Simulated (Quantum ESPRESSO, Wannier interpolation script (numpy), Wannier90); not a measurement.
# 1T ReFCl monolayer: intrinsic spin Hall effect, part 3 of 3

How well does 1T ReFCl monolayer turn a charge current into a spin current?

Quantum ESPRESSO and Wannier90; PBE, plane waves, spinors with spin–orbit coupling; Wannier interpolation.

So far. Step 3 (Relaxation): Over 8 geometries the lattice constant goes from 3.157 to 3.176 Å and the thickness between the outer atoms from 2.85 to 2.82 Å; the total force ends at 0.010 eV/Å. Step 4 (Self-consistent run): The moments are lost.

### 10. Interpolation on dense meshes

Level of this step: Wannier interpolation of PBE plane-wave DFT on spinors with spin-orbit coupling, PseudoDojo norm-conserving fully relativistic potentials; rigid bands, intrinsic parts; majority spin along the axis (Wannier interpolation script (numpy)).

Now the model is summed over the zone. Several meshes show the convergence; the finer ones use the symmetry of the state to skip equivalent points.

A script takes Wannier90's subspace and gauge as they are, with no iterations of its own, and reads the exact spin matrices. Pairs of states closer than 0.02 eV are damped in the spin and orbital sums (the key broadening serves the optics alone). Meshes are rounded to multiples of the Wannier mesh, and the results are averaged over the point group, which imposes its zeros and equalities. The cell holds 15.6 Å along the normal, vacuum included. Logs give S/cm of that cell; tables and results give the sheet's conductance, and components with a current or field along the normal have no meaning. The axis is that of the majority spin, which the programs print as a positive magnetization.

Input file berry.in:

```
seed = w
model = wannier90
reduce_mesh = true
fermi_energy = 1.63881
temperature = 100
threads = 4
electrons = 21
meshes = 60 60 1  125 125 1  190 190 1
outer_window = -23.2 23.91
frozen_window = -23.2 4.28
broadening = 0.05
plane = -0.5 -0.5 -0.0  1 0 0  0 1 0
plane_points = 61
node_window = 0.2
node_mesh = 14
```

Run with:

```bash
$ python berry.py berry.in
```

The log of the run:

```text
Wannier interpolation of Berry-phase quantities

 bands 94, functions 28, k-points 25 (5 5 1), neighbours 8
 states in the outer window: 76 to 93; frozen: 26 to 28
 subspace: Omega_I = 27.4757 A^2 [...]; least singular value of the projections 2.30e-01; [...]; share on the trial orbitals 0.9419
 total spread 35.8919 A^2
   n      centre (A)                     spread (A^2)
   1    0.0000    0.0000    8.3473     2.9970
   2    0.0000    0.0000    8.3470     2.9983
   3    0.0000    0.0000    7.6844     1.4224
   4    0.0000    0.0000    7.6844     1.4226
   5    0.0000    0.0576    7.6821     1.5855
   6    0.0000    0.0576    7.6821     1.5857
[...]
sums are averaged over 12 operations of the point group (6 with time reversal)
 Fermi level of the model for 21 electrons at 100 K: 1.6201 eV (-19 meV from the typed one)
 model ready after 1 s

 anomalous Hall conductivity at the Fermi level (S/cm)
   mesh            T = 0: yz          zx          xy    |  T: yz          zx          xy       seconds   points summed
   60   60    1          0.0         0.0         0.0  |         0.0         0.0         0.0       1.2      3600
  125  125    1          0.0         0.0         0.0  |         0.0         0.0         0.0       0.6      1625
  190  190    1          0.0         0.0         0.0  |         0.0         0.0         0.0       1.1      3500
 mesh 60 60 1: spin Hall z:xy x:yz y:zx     210.1     -11.6     -15.5; orbital     558.1    -165.4    -142.1; Nernst   0.000   0.000   0.000
 mesh 125 125 1: spin Hall z:xy x:yz y:zx     210.7     -11.6     -15.5; orbital     553.5    -165.4    -140.2; Nernst   0.000   0.000   0.000
 mesh 190 190 1: spin Hall z:xy x:yz y:zx     210.0     -11.6     -15.5; orbital     555.4    -165.4    -140.6; Nernst   0.000   0.000   0.000
 largest part removed by the averaging on the shifted mesh 60 60 1 (noise of model and mesh): ahc 5, shc 3, ohc 6

 at the Fermi level, T = 100 K: states below 21.000, density of states 1.771 /eV a cell
[...]
plasma energies xx yy zz (eV):    3.068    3.068    0.000
[...]
spin Hall conductivity ((hbar/e) S/cm); rows current, columns field
   x        83.4        0.0        0.0
             0.0      -83.4      -11.6
             0.0       15.5        0.0
   y         0.0      -83.4       11.6
           -83.4        0.0        0.0
           -15.5        0.0        0.0
   z         0.0      210.0        0.0
          -210.0        0.0        0.0
             0.0        0.0        0.0
 orbital (atom-centred) Hall conductivity ((hbar/e) S/cm); rows current, columns field
   x         6.9        0.0        0.0
             0.0       -6.9     -165.4
             0.0      140.6        0.0
   y         0.0       -6.9      165.4
            -6.9        0.0        0.0
          -140.6        0.0        0.0
   z         0.0      555.4        0.0
          -555.4        0.0        0.0
             0.0        0.0        0.0
 Berry curvature dipole D_ab:   0.0000   0.0037   0.0000  -0.0037   0.0000   0.0000   0.0000   0.0000   0.0000

[...]
curvature map on 61 x 61 points: largest |Omega| x y z (A^2)        1.2        1.1      108.6

 touching points of neighbouring bands within 0.2 eV: 0 found (0 s; the search isn't exhaustive)
    k (fractional)              lower band  E-EF (eV)  Chern number

 done after 6 s
```

Wall time 6 s (4 threads of Arm Neoverse V2, shared host); peak memory 0.19 GiB; 15 s of CPU time.

The model follows the run's bands within 1.5 eV of the Fermi energy to 45 meV r.m.s. and 216 meV at worst, inside the 50 and 400 meV that were set as limits.

On the meshes from coarse to fine the spin Hall component z:xy at 100 K reads 0.845, 0.847 and 0.845 (hbar/e) e²/h. The last step changes it by under 1 %, so at the Fermi energy the sum has settled for this model.

T = 100 K, mesh [190, 190, 1]. Spin Hall conductivity, z:xy against shift of the Fermi energy, zero at the neutral filling:

```
shift of the Fermi energy (eV)  spin Hall conductivity, z:xy ((hbar/e) e²/h)
                         -1.50                                         -0.65
                         -1.40                                        -0.255
                         -1.30                                        -0.519
                         -1.20                                         -0.04
                         -1.10                                         0.023
                         -1.00                                         0.123
                         -0.90                                         0.316
                         -0.80                                         0.417
                         -0.65                                         0.487
                         -0.55                                         0.559
                         -0.45                                         0.617
                         -0.35                                         0.717
                         -0.25                                         0.758
                         -0.15                                         0.757
                         -0.05                                         0.808
                          0.00                                         0.845
                          0.05                                          1.08
                          0.15                                          1.07
                          0.25                                          1.25
                          0.35                                          1.32
                          0.45                                         0.301
                          0.55                                         0.263
                          0.65                                         0.477
                          0.80                                          1.45
                          0.90                                          1.13
                          1.00                                         0.128
                          1.10                                        -0.318
                          1.20                                        -0.302
                          1.30                                        -0.557
                          1.40                                         -1.39
                          1.50                                        -0.519
```

Sign(Ω) log10(1 + |Ω|/Å²), Ω along z of the filled states over k along [1.0, 0.0, 0.0] and k along [0.0, 1.0, 0.0].

Values, 12 rows by 16 columns, each cell a mean:
```
-0.06  0.26  0.22  0.14  0.13  0.17  0.23  0.39 -0.45  0.21 -0.47 -0.33 -0.28 -0.43 -0.09 -0.21
-0.24 -0.18  0.22  0.14  0.00 -0.02  0.18  0.28 -0.27 -0.14 -0.53 -0.41 -0.18 -0.25 -0.57 -0.26
-0.16 -0.16 -0.14  0.01  0.01  0.03  0.04  0.03 -0.11 -0.18 -0.13 -0.24 -0.23 -0.23 -0.22 -0.26
-0.14  0.03 -0.03 -0.05  0.00  0.00 -0.02 -0.01 -0.01 -0.05  0.03 -0.06 -0.19 -0.39 -0.55 -0.29
-0.24 -0.08 -0.05 -0.08 -0.01  0.05 -0.05 -0.05  0.04 -0.01 -0.06 -0.01 -0.12 -0.28 -0.11 -0.03
-0.34 -0.26 -0.17 -0.03  0.00  0.06  0.04 -0.01  0.03  0.06  0.01 -0.02 -0.09 -0.28 -0.27 -0.42
 0.51  0.27  0.28  0.09  0.02 -0.01 -0.06 -0.03  0.01 -0.04 -0.06  0.00  0.03  0.16  0.26  0.40
 0.04  0.12  0.28  0.12  0.01  0.06  0.01 -0.04  0.05  0.05 -0.05  0.01  0.08  0.05  0.08  0.24
 0.29  0.55  0.39  0.19  0.06 -0.03  0.05  0.01  0.01  0.02  0.00  0.00  0.05  0.03 -0.03  0.14
 0.26  0.22  0.23  0.23  0.24  0.13  0.18  0.11 -0.03 -0.04 -0.03 -0.01 -0.01  0.14  0.16  0.16
 0.26  0.56  0.24  0.18  0.41  0.53  0.14  0.26 -0.29 -0.18  0.02  0.00 -0.14 -0.22  0.18  0.24
 0.27  0.09  0.43  0.28  0.33  0.47 -0.21  0.54 -0.34 -0.23 -0.17 -0.13 -0.14 -0.22 -0.26  0.18
```
Columns: k along [1.0, 0.0, 0.0] from -0.5 to 0.5; rows upwards: k along [0.0, 1.0, 0.0] from -0.5 to 0.5.

### 11. Size in conductance quanta

The log gives 210.0 (ħ/e) × S/cm for a cell 15.58 Å high. A sheet's conductance is that value times the height: 210.0 S/cm × 15.58×10⁻⁸ cm = 3.272×10⁻⁵ S. One quantum is e²/h = 3.874×10⁻⁵ S, so the sheet carries 0.845 (ħ/e) × e²/h, whatever the vacuum.

### 12. What came out

| Quantity | Value |
| --- | --- |
| state | non-magnetic |
| spin Hall conductivity z:xy (spin:current,field) at 100 K | 0.845 (hbar/e) e²/h |
| Wannier functions | 28, miss along the path 45 meV r.m.s. near the Fermi energy |

What this shows: The spin Hall conductivity z:xy is 0.845 (hbar/e) e²/h. Within ±1.0 eV this spin Hall component is largest in size, about 1.4, with the Fermi energy shifted by 0.80 eV; away from zero shift the mesh wasn't checked. The curvature on the map reaches about 109 Å². Only the intrinsic part is computed; wherever there are carriers, scattering adds side-jump and skew parts of either sign. The typed moments were lost or fell under 0.15 μB, so the values are those of a state taken as non-magnetic.

[Logs and program files are shortened in this print: banners, set-up blocks, solver, clock and traceback lines can be left out without a mark of their own.]

[Logs are printed without paths, hosts, clocks, repeated set-up lines and the standing remarks that a program may print on its own settings, such as how far it seeks lower states.]

[Hosts, paths, dates, database ids (printed as entryN), source tags and the programs' standing remarks are cut or masked in the printed files.]

[Where a cell is said to come from a database of computed structures, the database is the Materials Project.]

[Lattice constants of own cells that a recipe calls measured were typed without a cited source.]

[This study's Quantum ESPRESSO runs used version 7.5.]
